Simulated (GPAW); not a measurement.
# Core-hole calculation of the Ga K edge in zinc-blende (GaAs)₁₋ₓ(GaP)ₓ at x = 0.5

What does the Ga K edge look like in zinc-blende (GaAs)₁₋ₓ(GaP)ₓ at x = 0.5?

Main program and level: GPAW 26.7.0; X-ray absorption from dipole matrix elements to empty bands, plane-wave PAW PBE.

Report form: the programs' logs are mostly left out.

## (1) Set-up

The cell holds 16 atoms: 8 Ga, 4 As and 4 P. Cell: a = 7.852 Å, b = 7.852 Å, c = 7.852 Å, α = 60.0°, β = 60.0°, γ = 60.0°. 16-atom zinc-blende cell, 4 of 8 As sites taken by P at random, lattice constants typed for the ends and interpolated (Vegard).

## (2) Relaxation

The cell was built by hand, so its atoms are relaxed first: near-edge features follow bond lengths closely.

Contents of relax.py:

```python
import numpy as np
from ase import Atoms
from ase.parallel import parprint, paropen
from gpaw import GPAW, PW, FermiDirac, Mixer, MixerDif, setup_paths
from ase.optimize import BFGS

atoms = Atoms('GaAsGaPGaAsGaPGaPGaAsGaAsGaP',
    cell=[[0, 5.552, 5.552],
     [5.552, 0, 5.552],
     [5.552, 5.552, 0]],
    scaled_positions=[[0.00161, 0.000128, 0.00168],
     [0.122841, 0.127189, 0.125975],
     [0.996912, 0.999096, 0.501972],
     [0.123124, 0.129769, 0.622717],
     [0.000488, 0.498214, 0.996709],
     [0.12583, 0.626997, 0.12417],
     [0.002571, 0.501712, 0.502376],
     [0.126198, 0.624037, 0.625044],
     [0.500322, 0.002523, 0.999596],
     [0.621005, 0.131059, 0.125611],
     [0.498854, 0.995741, 0.501108],
     [0.627241, 0.125552, 0.627081],
     [0.498686, 0.498113, 0.99976],
     [0.625698, 0.62408, 0.125892],
     [0.499213, 0.501051, 0.498753],
     [0.624711, 0.625439, 0.622278]],
    pbc=True)
atoms.calc = GPAW(legacy_gpaw=True, mode=PW(400, force_complex_dtype=True), xc='PBE', setups={},
    kpts={'size': (3, 3, 3), 'gamma': True}, occupations=FermiDirac(0.08),
    charge=0, mixer=Mixer(0.1, 5, 50), maxiter=150,
    convergence={'density': 0.0001, 'eigenstates': 1e-6}, txt='relax.txt')
steps = []
opt = BFGS(atoms, logfile='-')
opt.attach(lambda: steps.append([atoms.get_potential_energy(), float(np.linalg.norm(atoms.get_forces(), axis=1).max())]))
done = opt.run(fmax=0.05, steps=30)
out = dict(done=bool(done), steps=steps, frac=atoms.get_scaled_positions().tolist())
import json
with paropen('out.json', 'w') as f:
    json.dump(out, f)
```

Run with:

```console
OMP_NUM_THREADS=1 mpirun -n 4 gpaw python relax.py
```

The job ended after 1.7 min (4 MPI ranks of Arm Neoverse V2, shared host; peak memory 0.32 GiB).

In 4 steps the energy fell by 174 meV (energies extrapolated to zero smearing) and the largest force to 0.030 eV/Å. Atom 1 (Ga; the text counts from 1, the script from 0) is among those that moved most, by 0.07 Å.

## (3) The field without a hole

A plain self-consistent run shows whether there is a gap, which decides the set-up of the core-hole run.

Contents of scf.py:

```python
import numpy as np
from ase import Atoms
from ase.parallel import parprint, paropen
from gpaw import GPAW, PW, FermiDirac, Mixer, MixerDif, setup_paths
from gpaw.test import gen
setup_paths.insert(0, '.')
gen('Ga', name='nch1s', xcname='PBE', corehole=(1, 0, 0), write_xml=True)
from gpaw.mpi import world
world.barrier()

atoms = Atoms('GaAsGaPGaAsGaPGaPGaAsGaAsGaP',
    cell=[[0, 5.552, 5.552],
     [5.552, 0, 5.552],
     [5.552, 5.552, 0]],
    scaled_positions=[[0.9951905, 0.0056445, 0.9952219],
     [0.1245443, 0.1249797, 0.1262463],
     [0.0030991, 0.9963077, 0.5061038],
     [0.1241699, 0.1266312, 0.6249786],
     [0.0021608, 0.5025249, 0.9930223],
     [0.1240792, 0.6264598, 0.1249495],
     [0.9982409, 0.4991085, 0.5061945],
     [0.1259828, 0.6257078, 0.6244321],
     [0.502531, 0.0034898, 0.0029881],
     [0.6246381, 0.1262508, 0.126454],
     [0.4963951, 0.9971479, 0.4993291],
     [0.6239915, 0.1246973, 0.625543],
     [0.5032835, 0.4968627, 0.9941096],
     [0.6244698, 0.6257238, 0.1239604],
     [0.4967274, 0.5040973, 0.5033741],
     [0.6258348, 0.6249861, 0.6238586]],
    pbc=True)
atoms.calc = calc = GPAW(legacy_gpaw=True, mode=PW(400, force_complex_dtype=True), xc='PBE', setups={0: 'nch1s'},
    kpts={'size': (3, 3, 3), 'gamma': True}, occupations=FermiDirac(0.05),
    charge=0, mixer=Mixer(0.1, 5, 50), maxiter=150,
    convergence={'density': 0.0001, 'eigenstates': 1e-6}, txt='scf.txt')
energy = atoms.get_potential_energy() + calc.get_reference_energy()
ef = calc.get_fermi_level()
out = dict(energy=energy, fermi=ef, forces=atoms.get_forces().tolist())
parprint(f'all-electron energy {energy:.4f} eV, Fermi level {ef:.4f} eV')
ev = np.array([[calc.get_eigenvalues(k, s) for k in range(len(calc.get_ibz_k_points()))] for s in range(calc.get_number_of_spins())])
out['homo'], out['lumo'], out['counts'] = ev[ev < ef].max(), ev[ev > ef].min(), sorted(set((ev < ef).sum((0, 2)).tolist()))
out['filled'] = (ev[:, 0] < ef).sum(1).tolist()
import json
with paropen('out.json', 'w') as f:
    json.dump(out, f)
```

Run with:

```console
OMP_NUM_THREADS=1 mpirun -n 4 gpaw python scf.py
```

The job ended after 32 s (4 MPI ranks; peak memory 0.32 GiB; 2.1 min of CPU time).

The mesh shows a gap of 1.11 eV. The excited electron is kept all the same, so that all members of the series, with or without a gap, are treated alike.

## (4) Cell without a hole, the energy reference

The photon energy needs a difference of total energies, so the cell and mesh of the coming hole run are first run without a hole.

Changes to scf.py since step 3:

```diff
@@ -32,3 +32,3 @@
 atoms.calc = calc = GPAW(legacy_gpaw=True, mode=PW(400, force_complex_dtype=True), xc='PBE', setups={0: 'nch1s'},
-    kpts={'size': (3, 3, 3), 'gamma': True}, occupations=FermiDirac(0.05),
+    kpts={'size': (3, 3, 3), 'gamma': True}, occupations=FermiDirac(0.02),
     charge=0, mixer=Mixer(0.1, 5, 50), maxiter=150,
```

Elapsed: 32 s, on 4 MPI ranks; peak memory 0.32 GiB.

Reference energy: -706369.710 eV with the cores included.

## (5) Spectrum with XCH, Ga atom 1

The holes are 7.9 Å apart. In GPAW the data set carries the hole's charge, so charge=0 means a charged cell and charge=-1 a neutral one. The excited electron is kept in the cell, where it fills the lowest empty states and screens the hole. After the field has converged, empty bands are computed with the density fixed and the dipole matrix elements are summed.

The absorber has 2 P at 2.37 Å and 2 As at 2.43 Å (distorted tetrahedral).

Contents of xas.py:

```python
import numpy as np
from ase import Atoms
from ase.parallel import parprint, paropen
from gpaw import GPAW, PW, FermiDirac, Mixer, MixerDif, setup_paths
from gpaw.test import gen
setup_paths.insert(0, '.')
gen('Ga', name='fch1s', xcname='PBE', corehole=(1, 0, 1), write_xml=True)
from gpaw.mpi import world
world.barrier()

atoms = Atoms('GaAsGaPGaAsGaPGaPGaAsGaAsGaP',
    cell=[[0, 5.552, 5.552],
     [5.552, 0, 5.552],
     [5.552, 5.552, 0]],
    scaled_positions=[[0.9951905, 0.0056445, 0.9952219],
     [0.1245443, 0.1249797, 0.1262463],
     [0.0030991, 0.9963077, 0.5061038],
     [0.1241699, 0.1266312, 0.6249786],
     [0.0021608, 0.5025249, 0.9930223],
     [0.1240792, 0.6264598, 0.1249495],
     [0.9982409, 0.4991085, 0.5061945],
     [0.1259828, 0.6257078, 0.6244321],
     [0.502531, 0.0034898, 0.0029881],
     [0.6246381, 0.1262508, 0.126454],
     [0.4963951, 0.9971479, 0.4993291],
     [0.6239915, 0.1246973, 0.625543],
     [0.5032835, 0.4968627, 0.9941096],
     [0.6244698, 0.6257238, 0.1239604],
     [0.4967274, 0.5040973, 0.5033741],
     [0.6258348, 0.6249861, 0.6238586]],
    pbc=True)
atoms.calc = calc = GPAW(legacy_gpaw=True, mode=PW(400, force_complex_dtype=True), xc='PBE', setups={0: 'fch1s'},
    kpts={'size': (3, 3, 3), 'gamma': True}, occupations=FermiDirac(0.04),
    charge=-1, mixer=Mixer(0.1, 5, 50), maxiter=150,
    convergence={'density': 0.0001, 'eigenstates': 1e-6}, txt='scf.txt')
energy = atoms.get_potential_energy() + calc.get_reference_energy()
ef = calc.get_fermi_level()
out = dict(energy=energy, fermi=ef, forces=atoms.get_forces().tolist())
parprint(f'all-electron energy {energy:.4f} eV, Fermi level {ef:.4f} eV')
ev = np.array([[calc.get_eigenvalues(k, s) for k in range(len(calc.get_ibz_k_points()))] for s in range(calc.get_number_of_spins())])
out['homo'], out['lumo'], out['counts'] = ev[ev < ef].max(), ev[ev > ef].min(), sorted(set((ev < ef).sum((0, 2)).tolist()))
out['filled'] = (ev[:, 0] < ef).sum(1).tolist()

from ase.units import Ha
from gpaw.xas import dipole_matrix_elements
nb = int(calc.get_number_of_electrons() / 2) + 175
top, nb = nb, nb + 8 + nb // 12
nscf = calc.fixed_density(kpts={'size': (4, 4, 4), 'gamma': True}, nbands=nb,
    convergence={'bands': top, 'eigenstates': 5e-3}, maxiter=60, txt='nscf.txt')
cell = atoms.cell.array
ops = [cell.T @ U.T @ np.linalg.inv(cell.T) for U in nscf.wfs.kd.symmetry.op_scc]
filled = [32]  # bands filled in the ground state, by spin
E = np.arange(-6, 30, 0.1)
fwhm = np.interp(E, [4, 25], [1.82, 3.5])
Y, X, zero, highest = 0, 0, 1e9, 1e9
for spin in range(nscf.get_number_of_spins()):
    wfs = nscf.wfs
    mine = wfs.bd.get_slice()  # this rank's bands
    A = dipole_matrix_elements(wfs.setups[0])
    eps = np.zeros((wfs.kd.nibzkpts, nb))
    d = np.zeros((3, A.shape[1], wfs.kd.nibzkpts, nb), complex)
    for kpt in wfs.kpt_u:
        if kpt.s == spin and 0 in kpt.P_ani:
            eps[kpt.k, mine] = kpt.eps_n * Ha
            d[:, :, kpt.k, mine] = (kpt.weight * wfs.nspins / 2) ** 0.5 * np.inner(A, kpt.P_ani[0])
    world.sum(eps)
    world.sum(d)
    T = np.einsum('amkn,bmkn->abkn', d, d.conj()).real
    T = sum(np.einsum('ai,ijkn,bj->abkn', R, T, R) for R in ops) / len(ops)
    empty = np.ones_like(eps, bool) & (np.arange(nb) >= filled[spin])
    zero, highest = min(zero, eps[empty].min()), min(highest, eps[:, top - 1].min())
    lines = [(eps, T, empty)] if spin == 0 else lines + [(eps, T, empty)]
for eps, T, empty in lines:
    f = np.einsum('aakn->akn', T).reshape(3, -1)
    x = eps.ravel() - zero
    w = np.interp(x, E, fwhm) / 2.35482
    g = np.exp(-0.5 * ((E[:, None] - x) / w) ** 2) / (w * (2 * np.pi) ** 0.5)
    Y = Y + (f * empty.ravel()) @ g.T
    X = X + (f * ~empty.ravel()) @ g.T
out.update(E=E.round(2).tolist(), xas=Y.tolist(), xes=X.tolist(), zero=zero, valid=highest - zero, nk=len(eps), nb=nb)
for i in range(0, len(E), 10):
    parprint(f'{E[i]:7.2f}', *(f'{v:10.3e}' for v in Y[:, i]))
import json
with paropen('out.json', 'w') as f:
    json.dump(out, f)
```

Run with:

```console
OMP_NUM_THREADS=1 mpirun -n 4 gpaw python xas.py
```

Elapsed: 4.6 min, on 4 MPI ranks; peak memory 0.69 GiB; 18 min of CPU time.

The Ga K spectrum, Ga atom 1, excited-electron core hole (neutral cell) (energy from the bottom of the conduction band, which holds the excited electron; intensity scaled to a mean of 1 over the first 20 eV):

| E (eV) | intensity |
| --- | --- |
| -2.0 | 0.00 |
| -1.4 | 0.00 |
| -0.8 | 0.02 |
| -0.2 | 0.08 |
| 0.4 | 0.24 |
| 1.0 | 0.50 |
| 1.6 | 0.81 |
| 2.2 | 1.09 |
| 2.8 | 1.35 |
| 3.4 | 1.62 |
| 4.0 | 1.78 |
| 4.6 | 1.67 |
| 5.2 | 1.38 |
| 5.8 | 1.12 |
| 6.4 | 0.99 |
| 7.0 | 0.97 |
| 7.6 | 0.98 |
| 8.2 | 0.94 |
| 8.8 | 0.90 |
| 9.4 | 0.91 |
| 10.0 | 0.97 |
| 10.6 | 1.06 |
| 11.2 | 1.12 |
| 11.8 | 1.14 |
| 12.4 | 1.11 |
| 13.0 | 1.07 |
| 13.6 | 1.02 |
| 14.2 | 0.96 |
| 14.8 | 0.89 |
| 15.4 | 0.82 |
| 16.0 | 0.78 |
| 16.6 | 0.78 |
| 17.2 | 0.80 |
| 17.8 | 0.82 |
| 18.4 | 0.82 |
| 19.0 | 0.81 |
| 19.6 | 0.80 |
| 20.2 | 0.79 |
| 20.8 | 0.79 |
| 21.4 | 0.79 |
| 22.0 | 0.77 |
| 22.6 | 0.75 |
| 23.2 | 0.73 |
| 23.8 | 0.72 |
| 24.4 | 0.72 |
| 25.0 | 0.73 |
| 25.6 | 0.74 |
| 26.2 | 0.77 |
| 26.8 | 0.80 |

Main maxima below 26 eV (height): 4.0 eV (1.78), 11.8 eV (1.14) and 18.2 eV (0.83). A K edge sees empty p states on the absorber.

The energy difference (zero at 10402 eV) isn't read as a photon energy: for so heavy an absorber the terms left out (the hole's spin, the functional's error) amount to tens of eV or more.

## (6) Results

| Item | Value |
| --- | --- |
| absorber and edge | Ga K, atom 1 of the ground-state input (counted from 1) |
| surroundings | 2 P at 2.37 Å and 2 As at 2.43 Å (distorted tetrahedral) |
| highest intensity below 24 eV | 4.0 eV above the zero, height 1.78 |

In words: The Ga K edge of atom 1, with 2 P at 2.37 Å and 2 As at 2.43 Å (distorted tetrahedral), has its highest intensity of the first 24 eV at 4.0 eV above the zero, 1.8 times the mean level of the first 20 eV (Gaussian full width 1.82 eV up to 4 eV, rising linearly to 3.5 eV at 25 eV). The script folds with a Gaussian, whereas the core hole's own line is a Lorentzian, so the onset is too steep and the first peak too high.

[Logs are printed without paths, hosts, clocks, repeated set-up lines and the standing remarks that a program may print on its own settings, such as how far it seeks lower states.]

[Hosts, paths, dates, database ids (printed as entryN), source tags and the programs' standing remarks are cut or masked in the printed files.]

[Lists of maxima count a maximum above −3 eV only where it reaches 4 % of the highest in the window and stands out from its surroundings by 2 % of it (1.5 % where it reaches 55 %); shoulders and weaker maxima are passed over, and of the rest the first, up to two pre-edge ones and the few strongest are named.]
